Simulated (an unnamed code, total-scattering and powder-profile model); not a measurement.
**Reading a pair distribution function**

The sample is crystalline FeCoSO. G(r) = 4πr[ρ(r) − ρ₀] is calculated in real space: each pair gives a Gaussian of variance (Ui + Uj)(1 − δ₂/r² + Qbroad²r²) and weight bi bj/⟨b⟩², damped by exp(−(Qdamp r)²/2) and cut at Qmax. Settings: neutron weights, Uiso Co 0.0048, Fe 0.0045, S 0.0066, O 0.0066 Å², Qmax 35 Å⁻¹, Qdamp 0.017 Å⁻¹, Qbroad 0 Å⁻¹, δ₂ 0 Å², r up to 12.0 Å.

r (Å), G (Å⁻²) and a bar from the least value:
```
     0.90      -0.77 ##########
     1.10      -0.94 #########
     1.20      -1.02 #########
     1.40      -1.19 #########
     1.50      -1.28 ########
     1.70      -1.29 ########
     1.80      -0.10 ############
     2.00       6.29 ##############################
     2.20       0.20 #############
     2.30      -1.25 #########
     2.50      -0.49 ###########
     2.60       2.74 ####################
     2.80      -0.30 ###########
     3.00      -1.09 #########
     3.10      -1.78 #######
     3.30      -2.52 #####
     3.40      -1.56 ########
     3.60       2.31 ###################
     3.70       3.61 ######################
     3.90      -0.65 ##########
     4.10       0.50 ##############
     4.20       4.46 #########################
     4.40      -0.30 ###########
     4.50      -3.00 ####
     4.70      -3.69 ##
     4.80      -3.21 ###
     5.00      -0.63 ##########
     5.20       2.38 ###################
     5.30       2.70 ####################
     5.50      -0.14 ############
     5.60       2.09 ##################
     5.80       0.01 ############
     6.00       0.58 ##############
     6.10      -2.21 ######
     6.30      -2.04 ######
     6.40      -0.54 ###########
     6.60      -1.20 #########
     6.70       2.18 ##################
     6.90      -0.24 ###########
     7.10      -4.25 
     7.20      -2.08 ######
     7.40       0.14 ############
     7.50       0.13 ############
     7.70      -0.31 ###########
     7.90      -0.55 ###########
     8.00      -2.56 #####
     8.20      -2.84 ####
     8.30       2.33 ###################
     8.50       1.40 ################
     8.60      -0.41 ###########
     8.80       0.66 ##############
     9.00      -3.24 ###
     9.10      -0.41 ###########
     9.30       4.57 #########################
     9.40       5.43 ############################
     9.60      -0.37 ###########
     9.70      -3.00 ####
     9.90       3.11 #####################
    10.10       1.65 #################
    10.20       2.61 ####################
    10.40      -0.97 #########
    10.50      -1.26 #########
    10.70      -2.10 ######
    10.90      -1.42 ########
    11.00      -2.74 ####
    11.20       1.08 ###############
    11.30       3.83 #######################
    11.50      -0.59 ##########
    11.60      -2.44 #####
    11.80       5.85 #############################
```

**Question.** Assign the peaks at low r and give the coordination.

| maximum (Å) | G (Å⁻²) | heaviest pairs near it |
| --- | --- | --- |
| 2.00 | 6.3 | Fe–O 1.994 Å, 4 per Fe on average |
| 2.65 | 3.5 | Fe–Fe 2.651 Å, 4 per Fe on average |
| 3.72 | 3.7 | Fe–Fe 3.749 Å, 4 per Fe on average; O–O 3.749 Å, 4 per O on average |
| 4.24 | 5.1 | Fe–O 4.246 Å, 8 per Fe on average |

Weights bi bj/⟨b⟩² an atom pair: Co–Co 0.23, Co–Fe 0.89, Co–S 0.27, Co–O 0.55, Fe–Fe 3.37, Fe–S 1.02, Fe–O 2.07, S–S 0.31, S–O 0.62, O–O 1.27.

Further pairs under 3.3 Å, not among the heaviest above: Co–S 2.201 Å, 4 per Co; Co–Co 2.651 Å, 4 per Co; O–O 2.980 Å, 4 per O.

Some elements scatter nearly alike (Co and S), so their split among the neighbours comes from the model, not from G(r).

Below the shortest distance G follows −4πρ₀r with ρ₀ = 0.0679 Å⁻³, a slope of -0.853 Å⁻³. The cut at Qmax adds ripples of period 2π/Qmax = 0.18 Å.

The structure:

Space group P4/nmm (no. 129, origin choice 1), a = 3.7487 Å, c = 8.3838 Å.

```csv
site,atom,x,y,z
2b,Co,1/2,1/2,1/2
2a,Fe,0,0,0
2c,S,0,1/2,0.6377
2c,O,0,1/2,0.0813
```

A made-up structure: cell and coordinates come from a PBE relaxation of a made-up starting structure.

The run (unnamed code, cell relaxation, PBE, spin-polarised, FeCoSO, 8 atoms, k-mesh 7×7×3, cutoff 420 eV) took 43 s on 4 threads of AMD EPYC 9R45 (Zen 5), shared host.

[Logs are printed without paths, hosts, clocks, repeated set-up lines and the standing remarks that a program may print on its own settings, such as how far it seeks lower states.]

[A formula made up here can match a known compound.]
